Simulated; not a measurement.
## WSeS monolayer, Janus: phonon inputs changed

Which inputs matter for the phonons of WSeS monolayer, Janus, and which break the run?

Method: DFT PBEsol, scalar-relativistic, plane waves, PAW.

## (1) Set-up

The cell holds 3 atoms: 1 W, 1 S and 1 Se. Its edges and angles: a = 3.207 Å, b = 3.207 Å, c = 30.400 Å, α = 90.0°, β = 90.0°, γ = 120.0°. Vacuum lies along c.

As a file:

```cif
data_structure
_symmetry_space_group_name_H-M 'P 1'
_symmetry_Int_Tables_number 1
_cell_length_a 3.2070
_cell_length_b 3.2070
_cell_length_c 30.4000
_cell_angle_alpha 90.000
_cell_angle_beta 90.000
_cell_angle_gamma 120.000
_cell_volume 270.77
loop_
_atom_site_label
_atom_site_type_symbol
_atom_site_fract_x
_atom_site_fract_y
_atom_site_fract_z
_atom_site_occupancy
W1 W 0.33333 0.66667 0.32975 1
S2 S 0.66667 0.33333 0.38019 1
Se3 Se 0.66667 0.33333 0.27362 1
```

## (2) Linear response at the zone centre

The cell comes from relaxations at this level that are not shown. The zone centre comes first: it holds the modes that light can see, as far as symmetry allows. The response to a homogeneous field gives the Born charges and the dielectric tensor, and its change with displacement the Raman tensors.

Contents of input.yaml:

```yaml
crystal:
  lattice:
    - [3.2069649375, 0.0, 0.0]
    - [-1.6034824687, 2.7773131049, 0.0]
    - [0.0, 0.0, 30.4]
  atoms:
    - { symbol: W, position: [0.3333333333, 0.6666666667, 0.3297467033] }
    - { symbol: S, position: [0.6666666667, 0.3333333333, 0.3801864955] }
    - { symbol: Se, position: [0.6666666667, 0.3333333333, 0.2736194327] }
  periodic: [true, true, false]
kpoints:
  mp_grid: { grid: [12, 12, 1] }
hamiltonian:
  xc: pbesol
scf:
  occupations: { method: fixed }
output:
  eigenvalues: true
phonons:
  method: dfpt
  dielectric: true
  raman: true
```

Launch:

```bash
> dft run input.yaml --threads 8 --pin off --max-ram 14336MiB --backend cpu --events-out ev --progress --plain --runs-dir out
```

Numbers of over 12 decimals in the logs are rounded to 6 here.

Log:

```text
Warning: phonons.dielectric: true without phonons.rigid_motions: the static dielectric tensor ε⁰ will be withheld (ε∞, Z* and the rows of modes are given); for a crystal or a slab, whose only rigid motions are the translations, set phonons.rigid_motions: translations
Engine: dft, aarch64-unknown-linux-gnu
Pseudopotentials: kind: paw
Pseudopotential: W, paw, valence charge 14, recommended cutoff 420 eV (normal), W.paw
Pseudopotential: S, paw, valence charge 6, recommended cutoff 420 eV (normal), S.paw
Pseudopotential: Se, paw, valence charge 16, recommended cutoff 420 eV (normal), Se.paw
Functional definition: PBEsol
  exchange = pbesol_x
  correlation = pbesol_c
Crystal: 3 atoms, lattice volume = 270.765 Å³
Basis set: ecut = 420 eV, 5357 PW (Γ), exchange–correlation on 48×48×432 points (8 copies of the dense FFT grid, shifted against one another)
Bands: 22, of which v1, the nominal top of the filled ones, is band 18 counted from 1 (17 counted from 0)
Symmetry: 6 space group operations
k-points: 43 of 144 (irreducible under 2 space group operations, time reversal used)
Non-local potential: W, projectors of the file, l = 0: 3, l = 1: 2, l = 2: 2, l = 3: 1
Non-local potential: S, projectors of the file, l = 0: 2, l = 1: 2, l = 2: 2
Non-local potential: Se, projectors of the file, l = 0: 2, l = 1: 2, l = 2: 3, l = 3: 1
PAW form: soft (Blöchl's): semilocal exchange-correlation on the pseudo side does not see the compensation charge
PAW frozen core: W, regenerated for the run's functional, and the local potential with it (the file was generated under x = pbe(κ = 0.804, μ = 0.219515), c = pbe(β = 0.066725))
PAW frozen core: S, regenerated for the run's functional, and the local potential with it (the file was generated under x = pbe(κ = 0.804, μ = 0.219515), c = pbe(β = 0.066725))
PAW frozen core: Se, regenerated for the run's functional, and the local potential with it (the file was generated under x = pbe(κ = 0.804, μ = 0.219515), c = pbe(β = 0.066725))
PAW one-centre angular grid: W, 590 points (default); XC on 64 Gauss nodes
PAW one-centre angular grid: S, 110 points (default); XC on 64 Gauss nodes
PAW one-centre angular grid: Se, 590 points (default); XC on 64 Gauss nodes
Initial density: superposition of atomic densities (neutral atoms: chi_scale 0, normalization atom), corrected by the library's trained network
Initial wavefunctions: pseudopotential atomic-orbital guess
Functional: x = pbesol(κ = 0.804, μ = 0.123457), c = pbesol(β = 0.046)
SCF iter   1: F=—  HF=-16567.877029 eV  |F-HF|=—  |Δ(HF+E_count)|=         —  Δρ=3.85e-3  dr2=2.20e-1  ethr=1.77e-3  ⟨swp⟩=7.3  Hψ=5207  notcnv=0  defer=80
preconditioner: auto → Resta (q_TF=auto, 1.949 Å⁻¹)  ε∞=2.2  [insulator: Δε(μ)=1.842 eV  Ē_g=8.576 eV  n_scr=18 (ndim 8)  ℏωp=9.6 eV  f_vac=0.768  ε∞_Penn≈2.2  vacuum switching on, ρ_ref=5.3e-3 e/Å³]
SCF iter   2: F=—  HF=-16567.904131 eV  |F-HF|=—  |Δ(HF+E_count)|=   2.71e-2  Δρ=3.95e-3  dr2=4.56e-1  ethr=6.12e-4  ⟨swp⟩=4.2  Hψ=2063  notcnv=0  defer=82
SCF iter   3: F=—  HF=-16567.860918 eV  |F-HF|=—  |Δ(HF+E_count)|=   4.32e-2  Δρ=1.60e-3  dr2=2.21e-2  ethr=6.12e-4  ⟨swp⟩=3.2  Hψ=1230  notcnv=0  defer=85
SCF iter   4: F=—  HF=-16567.861642 eV  |F-HF|=—  |Δ(HF+E_count)|=   7.24e-4  Δρ=8.40e-4  dr2=1.69e-3  ethr=6.15e-5  ⟨swp⟩=3.2  Hψ=1725  notcnv=0  defer=85
SCF iter   5: F=—  HF=-16567.862692 eV  |F-HF|=—  |Δ(HF+E_count)|=   1.05e-3  Δρ=2.02e-4  dr2=1.10e-4  ethr=4.70e-6  ⟨swp⟩=3.0  Hψ=2042  notcnv=0  defer=86
SCF iter   6: F=—  HF=-16567.862704 eV  |F-HF|=—  |Δ(HF+E_count)|=   1.21e-5  Δρ=7.69e-5  dr2=1.56e-5  ethr=3.07e-7  ⟨swp⟩=3.5  Hψ=2136  notcnv=0  defer=86
SCF iter   7: F=—  HF=-16567.862714 eV  |F-HF|=—  |Δ(HF+E_count)|=   1.02e-5  Δρ=1.88e-5  dr2=1.97e-6  ethr=4.33e-8  ⟨swp⟩=3.4  Hψ=1746  notcnv=0  defer=86
SCF iter   8: F=—  HF=-16567.862706 eV  |F-HF|=—  |Δ(HF+E_count)|=   7.73e-6  Δρ=4.54e-6  dr2=1.05e-7  ethr=5.46e-9  ⟨swp⟩=3.0  Hψ=1886  notcnv=0  defer=84
SCF iter   9: F=—  HF=-16567.862706 eV  |F-HF|=—  |Δ(HF+E_count)|=   1.78e-7  Δρ=2.24e-6  dr2=1.68e-8  ethr=2.92e-10  ⟨swp⟩=3.3  Hψ=2101  notcnv=0  defer=84
SCF iter  10: F=—  HF=-16567.862706 eV  |F-HF|=—  |Δ(HF+E_count)|=   2.23e-8  Δρ=3.06e-7  dr2=4.16e-10  ethr=4.68e-11  ⟨swp⟩=3.2  Hψ=2101  notcnv=0  defer=82
SCF iter  11: F=-16567.862706 eV  HF=-16567.862706 eV  |F-HF|=2.91e-10  |Δ(HF+E_count)|=   1.30e-9  Δρ=1.09e-7  dr2=7.10e-11  ethr=1.00e-12  ⟨swp⟩=21.4  Hψ=9985  notcnv=0
SCF 1 converged in 11 iterations: F = -16567.862706 eV  dr2 = 7.10e-11
  greatest PAW one-centre occupation: 1.000 electrons in one spin orbital (limit 2), on the Se atom at site 2 (counted from 0), in its partial waves of l = 2
DFPT response loops at Γ: preconditioner auto → none (the input reference at scf.mixing.eps_inf says where Resta's filter doesn't serve); β = 0.50; Broyden in place of MSR1
── the response to a field inside a basis, on 18×18×2 k-points: an SCF that follows is theirs, and a resumed run solves both again ──
Bands: 19, of which v1, the nominal top of the filled ones, is band 18 counted from 1 (17 counted from 0)
k-points: 171
Initial density: handed on by an earlier stage of this run
Initial wavefunctions: pseudopotential atomic-orbital guess (no wavefunctions were taken with the density)
Eigensolver: Dense (171 Hₖ)
SCF iter   1: F=—  HF=-16567.852986 eV  |F-HF|=—  |Δ(HF+E_count)|=         —  Δρ=8.98e-5  dr2=4.88e-6  ethr=1.00e-1
preconditioner: auto → Resta (q_TF=auto, 1.949 Å⁻¹)  ε∞=2.6  [insulator: Δε(μ)=1.846 eV  Ē_g=7.625 eV  n_scr=18 (ndim 8)  ℏωp=9.6 eV  f_vac=0.769  ε∞_Penn≈2.6  vacuum switching on, ρ_ref=4.2e-3 e/Å³]
SCF iter   2: F=—  HF=-16567.852988 eV  |F-HF|=—  |Δ(HF+E_count)|=   2.27e-6  Δρ=4.65e-5  dr2=1.36e-6  ethr=1.36e-8
SCF iter   3: F=—  HF=-16567.852989 eV  |F-HF|=—  |Δ(HF+E_count)|=   1.06e-6  Δρ=7.96e-6  dr2=6.44e-7  ethr=3.79e-9
SCF iter   4: F=—  HF=-16567.852989 eV  |F-HF|=—  |Δ(HF+E_count)|=   5.83e-8  Δρ=3.07e-6  dr2=1.61e-7  ethr=1.79e-9
SCF iter   5: F=—  HF=-16567.852989 eV  |F-HF|=—  |Δ(HF+E_count)|=   9.23e-9  Δρ=1.35e-6  dr2=1.02e-8  ethr=4.48e-10
SCF iter   6: F=—  HF=-16567.852989 eV  |F-HF|=—  |Δ(HF+E_count)|=  3.86e-10  Δρ=5.31e-7  dr2=5.72e-10  ethr=2.82e-11
SCF iter   7: F=-16567.852989 eV  HF=-16567.852989 eV  |F-HF|=1.24e-10  |Δ(HF+E_count)|=  7.53e-10  Δρ=1.31e-7  dr2=4.37e-11  ethr=1.59e-12
SCF 1 converged in 7 iterations: F = -16567.852989 eV  dr2 = 4.37e-11
DFPT response loops at Γ: mixed as the last ones told, above
DFPT response loops at Γ: mixed as the last ones told, above
SCF converged after 11 iterations
Free energy (F): -16567.862706 eV
Harris-Foulkes:  -16567.862706 eV  (|F-HF|=2.91e-10)
Internal energy: -16567.862706 eV  (E = F + TS)
E sigma→0 (E₀):  -16567.862706 eV
Fermi energy:    -5.462496 eV
--- Per-component energies (eV) ---
  E_band       = -1144.108362
  E_kinetic    = 678.532430
  E_local      = -83683.253085  (includes V_loc(G=0)·N_el)
  E_nonlocal   = -560.512449
  E_hartree    = 41380.756593
  E_xc         = -465.830802
  E_vxc        = -425.576063  (∫ρ·V_xc dr)
  E_paw        = -10888.317078  (= ΣΔE_a)
  E_vpaw       = 85.188487  (= ΣTr[D̂ρ^β])
  E_aug_tail   = -0.000665  (compensation charges beyond the density's cutoff)
  E_ewald      = 36969.470157
  E_core_change = 1.292192  (= ΣΔE_core)
  E_smearing   = -0.000000  (= −TS)
  E_closure    = 0.000000  (closes the sum)
  Σ components = -16567.862706   (vs F -16567.862706, Δ=0.00e0)
--- Band table (eV; the first three rows and the last of 43) ---
  k-point 0: bands = [... 14 lower, -7.7593, -6.6845, -6.6845, -5.6004, -2.4203, -2.4203, -2.1487, -2.1487]
  k-point 1: bands = [... 14 lower, -7.9164, -6.8435, -6.7032, -5.6342, -2.6201, -2.5380, -2.3498, -2.1473]
  k-point 2: bands = [... 14 lower, -7.9040, -7.1193, -6.8643, -5.8524, -3.2179, -2.6073, -2.6035, -1.7216]
  k-point 42: bands = [... 14 lower, -8.9892, -8.7397, -7.3686, -5.9866, -3.1989, -2.2956, -2.1284, -0.4944]
--- Phonons (Γ-DFPT): 6 representative perturbations + reference, on 43 of 144 k-points (Σ response iterations 35) ---
  k mesh reduced under 2 symmetry operations, with k and −k counted as one. Each operation leaves every solved perturbation unchanged. A smaller set is not considered because the run solves the response to a homogeneous field
  ASR residual: 2.968e-4 → 0.000e0 eV/Å²; symmetrization residual: 1.851e-5 eV/Å²
  ASR residual per site (eV/Å²): 2.97e-4 5.76e-5 1.31e-5
  Γ frequencies (cm⁻¹): 0.00 0.00 0.00 202.57 202.57 280.62 331.02 331.02 418.85
  ε∞ (high-frequency dielectric tensor):
        3.771493     0.000000     0.000000
        0.000000     3.771493    -0.000000
        0.000000    -0.000000     1.175646
  α∞ (the layer's polarisability for a field applied outside it; Å, Gaussian; ε∞ is over the cell's 30.400 Å):
        6.704672     0.000000     0.000000
        0.000000     6.704672    -0.000000
        0.000000    -0.000000     0.424915
  ε⁰ (static dielectric tensor): not given — the deck does not say what the cell's rigid motions are, and on a molecule in a box or a wire the rigid rotations would enter the sum over the modes at Γ. For a crystal or a slab, whose only rigid motions are the translations, set phonons.rigid_motions: translations.
  Born effective charges Z* (e; rows j = field, columns β = displacement):
    site 0:
        -0.99206   -0.00000   -0.00000
        -0.00000   -0.99206    0.00000
        -0.00000    0.00000   -0.07090
    site 1:
         0.23542    0.00000   -0.00000
        -0.00000    0.23542    0.00000
         0.00000    0.00000    0.02872
    site 2:
         0.75663    0.00000    0.00000
         0.00000    0.75663   -0.00000
         0.00000   -0.00000    0.04217
  Z* charge neutrality: 1.021e-3 e pre-enforcement
  solved inside a basis spanned on kpoints, on 18×18×2 k-points transformed towards the longest dipole: ε∞ is read to err by 1.0e-2, Z* by 1.7e-2 e (field_mesh: kpoints solves on kpoints); Z* is corrected for what the basis lacks
  Raman tensors (in the event stream and the table raman_tensors.tsv): an entry may err by 1.4e-1 Å², one of the second-order susceptibility by 2.9e-2 pm/V (basis, points and sum rule); their sum over the sites missed zero by 1.481e-4 Å² ahead of its enforcement
  optical modes at Γ without the LO–TO term, one row a degenerate level:
      ω (cm⁻¹)  modes    IR ((D/Å)²/amu)  static Raman (Å⁴/amu)  depolarisation
        202.57      2             0.3423                12.9072           0.750
        280.62      1             0.0006               146.6311           0.112
        331.02      2             0.3190               160.0576           0.750
        418.85      1             0.0011                 0.1114           0.238
```

Wall time 8.1 min (8 threads of Arm Neoverse V1, shared host); peak memory 3.8 GiB.

Reading the cycles: dr2 is the Hartree energy of the density residual (eV), the measure of convergence; HF is the Harris–Foulkes estimate of the energy, which meets the free energy F at convergence.

Numbers from this step:

```yaml
gap_on_the_k_mesh: 1.826 eV
sum_rule_residual_before_enforcement: 2.97e-4 eV/Å²
miss_of_the_charge_sum_rule: 0.001021 e
estimated_error_of_the_dielectric_tensor: 0.01007
estimated_error_of_the_born_charges: 0.01707 e
point_group: 3m
area_per_atom: 2.969 Å²
highest_optical_mode_at_the_zone_centre_no_lo_to_term: 418.9 cm⁻¹
lowest_optical_zone_centre_mode: 202.6 cm⁻¹
largest_born_charge_third_of_the_trace: -0.6850 e
```

Without the LO-TO term. Patterns of degenerate modes are one choice out of their space. Modes at Γ, with each element's share of the kinetic energy:

| mode | frequency (cm⁻¹) | symmetry | W % | S % | Se % |
| --- | --- | --- | --- | --- | --- |
| 1 | 0.0 | acoustic | 62 | 11 | 27 |
| 2 | 0.0 | acoustic | 62 | 11 | 27 |
| 3 | 0.0 | acoustic | 62 | 11 | 27 |
| 4 | 202.6 | E | 16 | 13 | 71 |
| 5 | 202.6 | E | 16 | 13 | 71 |
| 6 | 280.6 | A1 | 21 | 6 | 73 |
| 7 | 331.0 | E | 22 | 76 | 2 |
| 8 | 331.0 | E | 22 | 76 | 2 |
| 9 | 418.9 | A1 | 17 | 83 | 0 |

Displacements in mode 4 (202.6 cm⁻¹), the largest set to 1:
```
W1   0.00 -0.31  0.00
S2   0.00 -0.67  0.00
Se3  0.00  1.00  0.00
```

Displacements in mode 9 (418.9 cm⁻¹), the largest set to 1:
```
W1   0.00  0.00 -0.19
S2   0.00  0.00  1.00
Se3  0.00  0.00  0.03
```

Before it was imposed, the acoustic sum rule was missed by 3.0e-4 eV/Å² and the charge sum rule by 0.0010 e. Small misses are needed for a sound result but don't prove that mesh and cutoff are converged. The lowest optical mode is real, 203 cm⁻¹.

## (3) Phonons on a q mesh

Stability and thermal properties need the whole zone. Linear response on a 6×6×1 q mesh gives force constants as far as a supercell of that size would, and the tensors from the zone-centre run are typed in so that the long-range dipole term is interpolated apart.

input.yaml, the sections that differ from step 2:

```yaml
phonons:
  method: dfpt
  qmesh: [6, 6, 1]
  temperatures: { t_max: 1000, t_step: 50 }
  qpath:
    path:
      - [0.0, 0.0, 0.0]
      - [0.5, 0.0, 0.0]
      - [0.33333333, 0.33333333, 0.0]
      - [0.0, 0.0, 0.0]
    npoints: 10
  isolated: true
  non_analytic_term:
    high_frequency_dielectric_tensor: [[3.7715, 0.0, 0.0], [0.0, 3.7715, 0.0], [0.0, 0.0, 1.1756]]
    born_effective_charges:
      - { species: W, tensor: [[-0.9921, 0.0, 0.0], [0.0, -0.9921, 0.0], [0.0, 0.0, -0.0709]] }
      - { species: S, tensor: [[0.2354, 0.0, 0.0], [0.0, 0.2354, 0.0], [0.0, 0.0, 0.0287]] }
      - { species: Se, tensor: [[0.7566, 0.0, 0.0], [0.0, 0.7566, 0.0], [0.0, 0.0, 0.0422]] }
    source: "zone-centre run at this cell"
# crystal, kpoints, hamiltonian, scf, output: as in step 2
```

Log:

```text
Warning: phonons: the dynamical matrix that this run interpolates holds no multipole term above the dipole-dipole one, and a site of this crystal is no centre of inversion, so its interpolated transverse optical and acoustic branches and sound speeds can stay off near Gamma, and the density of states and the thermodynamics with them. What a run solves at a wave vector of phonons.qpoints, Gamma apart, where the deck admits one, is free of this, and under fd what a larger phonons.supercell samples
[...]
Crystal: 3 atoms, lattice volume = 270.765 Å³
Basis set: ecut = 420 eV, 5357 PW (Γ), exchange–correlation on 48×48×432 points (8 copies of the dense FFT grid, shifted against one another)
Bands: 22, of which v1, the nominal top of the filled ones, is band 18 counted from 1 (17 counted from 0)
Symmetry: 6 space group operations
k-points: 19 of 144 (time reversal used)
[...]
SCF iter   1: F=—  HF=-16567.876929 eV  |F-HF|=—  |Δ(HF+E_count)|=         —  Δρ=3.85e-3  dr2=2.21e-1  ethr=1.77e-3  ⟨swp⟩=7.2  Hψ=2282  notcnv=0  defer=35
[...]
SCF iter  13: F=-16567.862706 eV  HF=-16567.862706 eV  |F-HF|=7.28e-12  |Δ(HF+E_count)|=  6.91e-11  Δρ=2.45e-8  dr2=6.45e-12  ethr=1.00e-12  ⟨swp⟩=8.7  Hψ=2174  notcnv=0
SCF 1 converged in 13 iterations: F = -16567.862706 eV  dr2 = 6.45e-12
[...]
NSCF: frozen V_eff on 19 k-points
[...]
DFPT response loops at q = (0, 0, 0) (fractional): preconditioner auto → none (the input reference at scf.mixing.eps_inf says where Resta's filter doesn't serve); β = 0.50; Broyden in place of MSR1
[...]
SCF converged after 13 iterations
Free energy (F): -16567.862706 eV
[...]
Internal energy: -16567.862706 eV  (E = F + TS)
E sigma→0 (E₀):  -16567.862706 eV
Fermi energy:    -5.462489 eV
[...]
--- Band table (eV; the first three rows and the last of 19) ---
  k-point 0: bands = [... 14 lower, -7.7592, -6.6845, -6.6845, -5.6004, -2.4203, -2.4203, -2.1487, -2.1487]
  k-point 1: bands = [... 14 lower, -7.9164, -6.8435, -6.7032, -5.6342, -2.6201, -2.5380, -2.3498, -2.1473]
  k-point 2: bands = [... 14 lower, -7.9040, -7.1193, -6.8643, -5.8524, -3.2179, -2.6073, -2.6035, -1.7216]
  k-point 18: bands = [... 14 lower, -9.2675, -8.7818, -7.8099, -5.4625, -3.6314, -2.3716, -1.5501, 0.0003]
--- Phonons (Γ-DFPT): 6 representative perturbations + reference (Σ response iterations 30) ---
  ASR residual: 8.208e-5 → 0.000e0 eV/Å²; symmetrization residual: 1.697e-5 eV/Å²
  ASR residual per site (eV/Å²): 8.21e-5 2.87e-5 2.85e-5
  Γ frequencies (cm⁻¹): 0.00 0.00 0.00 202.57 202.57 280.62 331.02 331.02 418.85
--- Phonons (arbitrary-q DFPT): 7 irreducible q on the 6×6×1 mesh ---
  q = [0.0000, 0.0000, 0.0000] (star 1, of the zone-centre solve; hermiticity 1.09e-6, symmetrization 2.73e-11): 0.00 0.00 0.00 202.57 202.57 280.62 331.02 331.02 418.85
  q = [0.0000, 0.1667, 0.0000] (star 6, 9 solved perturbations on 78 of 144 k-point pairs; hermiticity 4.36e-7, symmetrization 6.19e-10): 35.56 61.14 93.44 207.84 218.70 272.54 330.58 337.67 403.37
[...]
q = [0.1667, 0.1667, 0.0000] (star 6, 6 solved perturbations in 666 linear systems a pass and spin channel, the states on 144 of 144 k-point pairs; hermiticity 2.87e-7, symmetrization 7.80e-11): 80.09 103.72 129.27 218.14 229.00 262.32 331.23 344.72 383.95
[...]
sum rule: each row above includes the acoustic sum rule's correction from the zone centre's row sums; it moved no ω² by more than (0.49 cm⁻¹)²
  mesh force constants: q→R imaginary residual 8.36e-19; ASR residual 8.208e-5 → 0.000e0 eV/Å²; symmetrization residual 2.487e-14 eV/Å²
  interpolated dispersion: 31 rows × 9 modes
  density of states and harmonic sums: on the 24×24×1 q-mesh, interpolated from the force constants of a 6×6×1 supercell (with the dipole–dipole term of supplied tensors)
  largest difference from the sums on the solved wave vectors: F 2.79e-2 eV, S 3.47e-5 and C_V 6.73e-6 eV/K
  zero-point energy: 0.129960 eV/cell   skipped modes (ω ≤ 0): 3   left out of the sums: 5.79e-4 of the cell's modes: C_V's classical limit lies that fraction below 3 k_B per atom; for a crystal, a wire or a layer, F and S can be off by more, and a phonons.interpolated_qmesh denser along its periods is the remedy for the sampling
```

Run time: 8.4 min. Hardware: 8 threads; peak memory 2.4 GiB.

This step gave:

```yaml
sum_rule_residual_before_enforcement: 8.21e-5 eV/Å²
lowest_frequency_on_the_path: 0 cm⁻¹
highest_frequency_on_the_path_or_at_a_solved_wavevector: 418.9 cm⁻¹
mean_frequency: 233 cm⁻¹
lowest_mode_on_the_q_mesh_acoustic_modes_at_gamma_apart: 35.56 cm⁻¹
zero_point_energy_per_atom: 43.32 meV
heat_capacity_at_300_k: 22.15 J/(mol atoms K)
vibrational_entropy_at_300_k: 27.08 J/(mol atoms K)
edges_of_the_widest_gap_between_branches_on_path_and_mesh: 280.6, 327.6 cm⁻¹
```

Frequencies (cm⁻¹) solved at each irreducible wavevector; negative means imaginary. Frequencies by wavevector, by row:

| q in reciprocal lattice units | star | mode 1 | mode 2 | mode 3 | mode 4 | mode 5 | mode 6 | mode 7 | mode 8 | mode 9 |
| --- | --- | --- | --- | --- | --- | --- | --- | --- | --- | --- |
| 0 0 0 | 1 | 0 | 0 | 0 | 202.6 | 202.6 | 280.6 | 331 | 331 | 418.9 |
| 0 0.1667 0 | 6 | 35.6 | 61.1 | 93.4 | 207.8 | 218.7 | 272.5 | 330.6 | 337.7 | 403.4 |
| 0 0.3333 0 | 6 | 97.8 | 100.3 | 143.8 | 216 | 233.4 | 260.4 | 328.4 | 349.5 | 379.6 |
| 0 -0.5 0 | 3 | 111.1 | 129.9 | 150.6 | 219.4 | 236.3 | 254.8 | 327.6 | 356.3 | 371.7 |
| 0.1667 0.1667 0 | 6 | 80.1 | 103.7 | 129.3 | 218.1 | 229 | 262.3 | 331.2 | 344.7 | 383.9 |
| 0.1667 0.3333 0 | 12 | 120.7 | 126.9 | 144.2 | 228 | 235.9 | 250.4 | 334 | 352.5 | 367.4 |
| 0.3333 0.3333 0 | 2 | 120.7 | 133.2 | 157.5 | 232.4 | 239.2 | 243.8 | 345.1 | 348.4 | 358.1 |

Symmetry leaves 7 wavevectors to solve. The lowest mode among them, the acoustic zeros apart, lies at q = (0, 0.167, 0) and is real, 35.6 cm⁻¹.

(Part 1 of 2 ends here.)

[Logs are printed without paths, hosts, clocks, repeated set-up lines and the standing remarks that a program may print on its own settings, such as how far it seeks lower states.]

[Hosts, paths, dates, database ids (printed as entryN), source tags and the programs' standing remarks are cut or masked in the printed files.]
